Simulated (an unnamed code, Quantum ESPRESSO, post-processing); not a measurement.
# Gate doping of 1T-TiS2, 1 layer, part 4 of 8

Aim: where the induced charge goes and how the bands change when 1T-TiS2, 1 layer is doped by a gate.

Quantum ESPRESSO 7.5; plane-wave DFT, PBE, GBRV ultrasoft pseudopotentials; geometry by the unnamed code with PAW datasets.

So far. Step 6 (Band structure: neutral sheet, no gate): Along this path the valence top lies at Γ and the conduction bottom at M.

### Step 7. Self-consistent run: charge -0.0201 e against a gate

gate = .true. adds a charged plate at zgate that balances tot_charge; a barrier (block_1 to block_2, block_height) keeps the electrons off it, and dipfield leaves the far side free of field. Negative tot_charge adds electrons. The total energies that the log prints beside a gate are not used here.

g1.in reads:

```
&control
  prefix = 'g1'
  outdir = './out'
  pseudo_dir = './pseudo'
  calculation = 'scf'
  tprnfor = .true.
  tefield = .true.
  dipfield = .true.
  gate = .true.
/
&system
  ibrav = 0
  nat = 3
  ntyp = 2
  ecutwfc = 40
  ecutrho = 200
  occupations = 'smearing'
  smearing = 'fd'
  degauss = 0.004
  edir = 3
  emaxpos = 0.218948
  eopreg = 0.01
  eamp = 0.0
  zgate = 0.230948
  block = .true.
  block_1 = 0.151311
  block_2 = 0.310585
  block_height = 2.0
  tot_charge = -0.0201
  nbnd = 18
/
&electrons
  conv_thr = 1e-07
  mixing_beta = 0.4
  electron_maxstep = 120
  mixing_mode = 'local-TF'
  startingpot = 'file'
/
ATOMIC_SPECIES
  S   32.0600  s_pbe_v1.4.uspp.F.UPF
  Ti  47.8670  ti_pbe_v1.4.uspp.F.UPF
CELL_PARAMETERS angstrom
  3.41701853461572 0.00000000000000 0.00000000000000
  -1.70850926730786 2.95922485617949 -0.00000000000000
  0.00000000000000 -0.00000000000000 25.11388289230000
ATOMIC_POSITIONS crystal
  S   0.666666666667 0.333333333333 0.443488688667
  Ti  0.000000000000 -0.000000000000 0.500000041072
  S   0.333333333333 0.666666666667 0.556511270261
K_POINTS automatic
  12 12 1 0 0 0
```

On the command line:

```
> cp -r out/g0.save out/g1.save
> OMP_NUM_THREADS=1 mpirun -n 4 pw.x -nk 4 -in g1.in > g1.out
```

The program printed:

```text
[banner, memory and clock lines left out]
Program PWSCF v.7.5 starts
[citation notice left out]

[...]
Message from routine setup:
[...]
bravais-lattice index     =            0
     lattice parameter (alat)  =       6.4572  a.u.
     unit-cell volume          =    1713.7038 (a.u.)^3
     number of atoms/cell      =            3
     number of atomic types    =            2
     number of electrons       =        24.02
     number of Kohn-Sham states=           18
     kinetic-energy cutoff     =      40.0000  Ry
     charge density cutoff     =     200.0000  Ry
     scf convergence threshold =      1.0E-07
     mixing beta               =       0.4000
     number of iterations used =            8  local-TF  mixing
     Exchange-correlation=  SLA  PW   PBX  PBC
                           (   1   4   3   4   0   0   0)

[...]
PseudoPot. # 1 for S  read from file:
     ./pseudo/s_pbe_v1.4.uspp.F.UPF
     Pseudo is Ultrasoft + core correction, Zval =  6.0
     Generated by new atomic code, or converted to UPF format
     Using radial grid of  907 points,  6 beta functions with:
                l(1) =   0
                l(2) =   0
                l(3) =   1
                l(4) =   1
                l(5) =   2
                l(6) =   2
     Q(r) pseudized with  8 coefficients,  rinner =    1.300   1.300   1.300
                                                       1.300   1.300

     PseudoPot. # 2 for Ti read from file:
     ./pseudo/ti_pbe_v1.4.uspp.F.UPF
     Pseudo is Ultrasoft + core correction, Zval = 12.0
     Generated by new atomic code, or converted to UPF format
     Using radial grid of  851 points,  6 beta functions with:
                l(1) =   0
                l(2) =   0
                l(3) =   1
                l(4) =   1
                l(5) =   2
                l(6) =   2
     Q(r) pseudized with  6 coefficients,  rinner =    1.000   1.000   1.000
                                                       1.000   1.000

     atomic species   valence    mass     pseudopotential
     S                 6.00    32.06000     S ( 1.00)
     Ti               12.00    47.86700     Ti( 1.00)

      6 Sym. Ops. (no inversion) found

                                    s                        frac. trans.

      isym =  1     identity

 cryst.   s( 1) = (     1          0          0      )
                  (     0          1          0      )
                  (     0          0          1      )

 cart.    s( 1) = (  1.0000000  0.0000000  0.0000000 )
                  (  0.0000000  1.0000000  0.0000000 )
                  (  0.0000000  0.0000000  1.0000000 )

      isym =  2     120 deg rotation - cryst. axis [0,0,1]

 cryst.   s( 2) = (     0          1          0      )
                  (    -1         -1          0      )
                  (     0          0          1      )

 cart.    s( 2) = ( -0.5000000 -0.8660254  0.0000000 )
                  (  0.8660254 -0.5000000  0.0000000 )
                  (  0.0000000  0.0000000  1.0000000 )

      isym =  3     120 deg rotation - cryst. axis [0,0,-1]

 cryst.   s( 3) = (    -1         -1          0      )
                  (     1          0          0      )
                  (     0          0          1      )

 cart.    s( 3) = ( -0.5000000  0.8660254  0.0000000 )
                  ( -0.8660254 -0.5000000  0.0000000 )
                  (  0.0000000  0.0000000  1.0000000 )

      isym =  4     inv. 180 deg rotation - cart. axis [1,0,0]

 cryst.   s( 4) = (    -1          0          0      )
                  (     1          1          0      )
                  (     0          0          1      )

 cart.    s( 4) = ( -1.0000000  0.0000000  0.0000000 )
                  (  0.0000000  1.0000000  0.0000000 )
                  (  0.0000000  0.0000000  1.0000000 )

      isym =  5     inv. 180 deg rotation - cryst. axis [0,1,0]

 cryst.   s( 5) = (     1          1          0      )
                  (     0         -1          0      )
                  (     0          0          1      )

 cart.    s( 5) = (  0.5000000  0.8660254  0.0000000 )
                  (  0.8660254 -0.5000000  0.0000000 )
                  (  0.0000000  0.0000000  1.0000000 )

      isym =  6     inv. 180 deg rotation - cryst. axis [1,1,0]

 cryst.   s( 6) = (     0         -1          0      )
                  (    -1          0          0      )
                  (     0          0          1      )

 cart.    s( 6) = (  0.5000000 -0.8660254  0.0000000 )
                  ( -0.8660254 -0.5000000  0.0000000 )
                  (  0.0000000  0.0000000  1.0000000 )

[...]
number of k points=    19  Fermi-Dirac smearing, width (Ry)=  0.0040
[...]
Dense  grid:    82047 G-vectors     FFT dimensions: (  30,  30, 216)

     Smooth grid:    58385 G-vectors     FFT dimensions: (  25,  25, 192)

     Adding charged plate to compensate the charge of the system - add_gatefield
     see PRB 89, 245406 (2014), works only for 2D systems perpendicular to z
                                i.e. 3rd lattice vector is (0,0,c)

        prefactor of the potential in [Ha a.u.]:    -0.003497
               position of the gate within cell:     0.23095
         ion-gate + gate-gate contribution to the total energy:    -1.553024
                         gate-gate contribution:     0.000556

[...]
negative rho (up, down):  7.164E-03 0.000E+00

[...]
Dipole               -0.1473 Ry au,         -0.3745 Debye
[...]
total energy              =    -169.06815821 Ry
     estimated scf accuracy    <       0.00004848 Ry

     iteration #  6     ecut=    40.00 Ry     beta= 0.40
[...]
[...]
------------------
[...]
negative rho (up, down):  6.298E-03 0.000E+00

[...]
Dipole               -0.1459 Ry au,         -0.3709 Debye
[...]
total energy              =    -169.06813997 Ry
     estimated scf accuracy    <       0.00003311 Ry

[...]
iteration # 14     ecut=    40.00 Ry     beta= 0.40
[...]
[...]
------------------
[...]
negative rho (up, down):  5.428E-03 0.000E+00

[...]
Dipole               -0.1687 Ry au,         -0.4288 Debye
[...]
total energy              =    -169.06812526 Ry
     estimated scf accuracy    <       0.00000016 Ry

     iteration # 15     ecut=    40.00 Ry     beta= 0.40
[...]
[...]
------------------
[...]
negative rho (up, down):  5.410E-03 0.000E+00

[...]
Dipole               -0.1687 Ry au,         -0.4288 Debye
[...]
total energy              =    -169.06812528 Ry
     estimated scf accuracy    <       0.00000014 Ry

     iteration # 16     ecut=    40.00 Ry     beta= 0.40
[...]
[...]
------------------
[...]
negative rho (up, down):  5.406E-03 0.000E+00

[...]
Dipole               -0.1686 Ry au,         -0.4287 Debye
[...]
total energy              =    -169.06812522 Ry
     estimated scf accuracy    <       0.00000014 Ry

     iteration # 17     ecut=    40.00 Ry     beta= 0.40
[...]
[...]
------------------
[...]
negative rho (up, down):  5.400E-03 0.000E+00

[...]
Dipole               -0.1687 Ry au,         -0.4287 Debye
[...]
End of self-consistent calculation

          k = 0.0000 0.0000 0.0000 (  7427 PWs)   bands (ev):

   -60.2696 -36.4950 -36.4487 -36.4487 -16.0949 -14.8762  -7.1451  -5.3355
    -5.3355  -3.9959  -2.5701  -2.5701  -2.1239  -2.1239  -1.4868   1.0329
     1.0329   2.4128

     occupation numbers
     1.0000   1.0000   1.0000   1.0000   1.0000   1.0000   1.0000   1.0000
     1.0000   1.0000   0.6351   0.6351   0.0005   0.0005   0.0000   0.0000
     0.0000   0.0000

          k = 0.0000 0.0962 0.0000 (  7383 PWs)   bands (ev):

   -60.2688 -36.4933 -36.4572 -36.4506 -16.0151 -14.8509  -7.0536  -5.5873
    -5.3068  -3.7900  -3.2595  -2.9595  -1.9567  -1.7501  -1.3311   0.7387
     0.9655   2.5413

     occupation numbers
     1.0000   1.0000   1.0000   1.0000   1.0000   1.0000   1.0000   1.0000
     1.0000   1.0000   1.0000   0.9996   0.0000   0.0000   0.0000   0.0000
     0.0000   0.0000

[...]
the Fermi energy is    -2.5400 ev

!    total energy              =    -169.06812523 Ry
     estimated scf accuracy    <          8.6E-09 Ry
     smearing contrib. (-TS)   =      -0.00039635 Ry
     internal energy E=F+TS    =    -169.06772889 Ry

     The total energy is F=E-TS. E is the sum of the following terms:
     one-electron contribution =   -1182.42510641 Ry
     hartree contribution      =     590.40037048 Ry
     xc contribution           =     -34.89481352 Ry
     ewald contribution        =     459.40463584 Ry
     electric field correction =       0.00020864 Ry
     gate field correction     =      -1.55302392 Ry

     convergence has been achieved in  17 iterations

     negative rho (up, down):  5.400E-03 0.000E+00

     Forces acting on atoms (cartesian axes, Ry/au):

     atom    1 type  1   force =    -0.00000000   -0.00000000   -0.00113758
     atom    2 type  2   force =     0.00000000    0.00000000    0.00201890
     atom    3 type  1   force =     0.00000000    0.00000000   -0.00088132
     The non-local contrib.  to forces
     atom    1 type  1   force =     0.00000000   -0.00000000    0.12543392
     atom    2 type  2   force =     0.00000000    0.00000000   -0.00087955
     atom    3 type  1   force =     0.00000000    0.00000000   -0.12933580
     The ionic contribution  to forces
     atom    1 type  1   force =    -0.00000000    0.00000000  -28.73840690
     atom    2 type  2   force =     0.00000000    0.00000000    0.00001174
     atom    3 type  1   force =     0.00000000   -0.00000000   28.73839516
     The local contribution  to forces
     atom    1 type  1   force =    -0.00000000    0.00000000   28.57910724
     atom    2 type  2   force =    -0.00000000   -0.00000000   -0.06545585
     atom    3 type  1   force =     0.00000000   -0.00000000  -28.64570809
     The core correction contribution to forces
     atom    1 type  1   force =     0.00000000   -0.00000000   -0.00628774
     atom    2 type  2   force =     0.00000000   -0.00000000   -0.00000409
     atom    3 type  1   force =    -0.00000000    0.00000000    0.00650358
     The Hubbard contrib.    to forces
     atom    1 type  1   force =     0.00000000    0.00000000    0.00000000
     atom    2 type  2   force =     0.00000000    0.00000000    0.00000000
     atom    3 type  1   force =     0.00000000    0.00000000    0.00000000
     The SCF correction term to forces
     atom    1 type  1   force =     0.00000000    0.00000000    0.00008765
     atom    2 type  2   force =    -0.00000001   -0.00000000   -0.00006663
     atom    3 type  1   force =    -0.00000000   -0.00000000   -0.00017741

     Gate contribution to forces:
     atom    1 type  1   force =    -0.00000000    0.00000000    0.02412907
     atom    2 type  2   force =    -0.00000000    0.00000000    0.03877111
     atom    3 type  1   force =    -0.00000000    0.00000000    0.01464206

     Total force =     0.002479     Total SCF correction =     0.000209

[...]
```

Read from the output:

* Fermi energy: -2.54 eV

The run needed 17 iterations to bring the estimated error under 1e-07 Ry.

### Step 8. Density by pp.x

g1.rho.in reads:

```
&inputpp
  prefix = 'g1'
  outdir = './out'
  filplot = 'g1.rho.dat'
  plot_num = 0
/
```

On the command line:

```
> OMP_NUM_THREADS=1 mpirun -n 4 pp.x -in g1.rho.in > g1.rho.out
```

Read from the output:

```
electrons by integration : 24.02 e
```

The density integrates to 24.020 electrons, as the 24.02 of the input ask.

### Step 9. Potential by pp.x

The potential should show the barrier, the kink at the plate, the step of the dipole correction and a flat far side.

g1.pot.in reads:

```
&inputpp
  prefix = 'g1'
  outdir = './out'
  filplot = 'g1.pot.dat'
  plot_num = 11
/
```

On the command line:

```
> OMP_NUM_THREADS=1 mpirun -n 4 pp.x -in g1.pot.in > g1.pot.out
```

The program printed:

```text
[banner, memory and clock lines left out]
Program POST-PROC v.7.5 starts
[citation notice left out]

[...]
./out/g1.save/

[...]
negative rho (up, down):  5.400E-03 0.000E+00

     Adding external electric field

     Computed dipole along edir(3) :
        Dipole               -0.1687 Ry au,         -0.4287 Debye
        Dipole field         -0.0012 Ry au,

        Potential amp.        0.1162 Ry
        Total length         46.9838 bohr

     Calling punch_plot, plot_num =  11

     Adding external electric field

     Computed dipole along edir(3) :
        Dipole               -0.1687 Ry au,         -0.4287 Debye
        Dipole field         -0.0012 Ry au,

        Potential amp.        0.1162 Ry
        Total length         46.9838 bohr

     Writing data to file  g1.pot.dat
     Message from routine chdens:
     namelist plot not found or invalid, exiting
```

Electrostatic potential energy of an electron, with the sawtooth; zero at the Fermi level. Table of potential energy, planar mean by z:

z (Å), potential energy, planar mean (eV) and a bar from the least value:
```
        0        5.8 ###########
        1        5.8 ###########
        2        5.8 ###########
        3        5.8 ###########
        4       26.6 ##########################
        5       33.0 ##############################
        6       31.5 #############################
        7       31.8 #############################
        8        5.0 ###########
        9        5.3 ###########
       10        4.4 ##########
       11      -10.0 #
       12       -7.3 ###
       13       -9.0 #
       14      -10.9 
       15        4.0 ##########
       16        5.7 ###########
       17        5.8 ###########
       18        5.8 ###########
       19        5.8 ###########
       20        5.8 ###########
       21        5.8 ###########
       22        5.8 ###########
       23        5.8 ###########
       24        5.8 ###########
```

### Step 10. Induced charge

The planar mean by z:

z (Å), planar mean (e/Å³) and a bar from the least value:
```
      5.5    0.00000 ####
      6.0    0.00000 ####
      6.5    0.00000 ####
      7.0   -0.00001 ####
      7.5   -0.00002 ###
      8.0   -0.00001 ###
      8.5    0.00005 #####
      9.0    0.00022 ########
      9.5    0.00062 #################
     10.0    0.00126 ##############################
     10.5    0.00122 #############################
     11.0    0.00040 ############
     11.5    0.00033 ###########
     12.0   -0.00006 ##
     12.5   -0.00018 
     13.0    0.00009 #####
     13.5    0.00010 ######
     14.0    0.00009 ######
     14.5   -0.00002 ###
     15.0   -0.00004 ###
     15.5   -0.00002 ###
     16.0   -0.00001 ####
     16.5    0.00000 ####
     17.0    0.00000 ####
     17.5    0.00000 ####
     18.0    0.00000 ####
```

The running integral, electrons below z by z:

z (Å), running integral, electrons below z (e/Å²) and a bar from the least value:
```
        6    0.00000 
        7    0.00000 
        8   -0.00002 
        9    0.00006 #
       10    0.00079 ############
       11    0.00180 ###########################
       12    0.00204 ##############################
       13    0.00190 ############################
       14    0.00201 ##############################
       15    0.00201 ##############################
       16    0.00199 #############################
       17    0.00199 #############################
       18    0.00199 #############################
       19    0.00199 #############################
       20    0.00199 #############################
       21    0.00199 #############################
       22    0.00199 #############################
       23    0.00199 #############################
       24    0.00199 #############################
```

[end of part 4 of 8]

[Logs are printed without paths, hosts, clocks, repeated set-up lines and the standing remarks that a program may print on its own settings, such as how far it seeks lower states.]

[Hosts, paths, dates, database ids (printed as entryN), source tags and the programs' standing remarks are cut or masked in the printed files.]

[Maps of the electrostatic potential energy from the unnamed code leave out the sawtooth potential of an applied field or a dipole correction, so their vacuum need not be flat; planar profiles and work functions include it.]
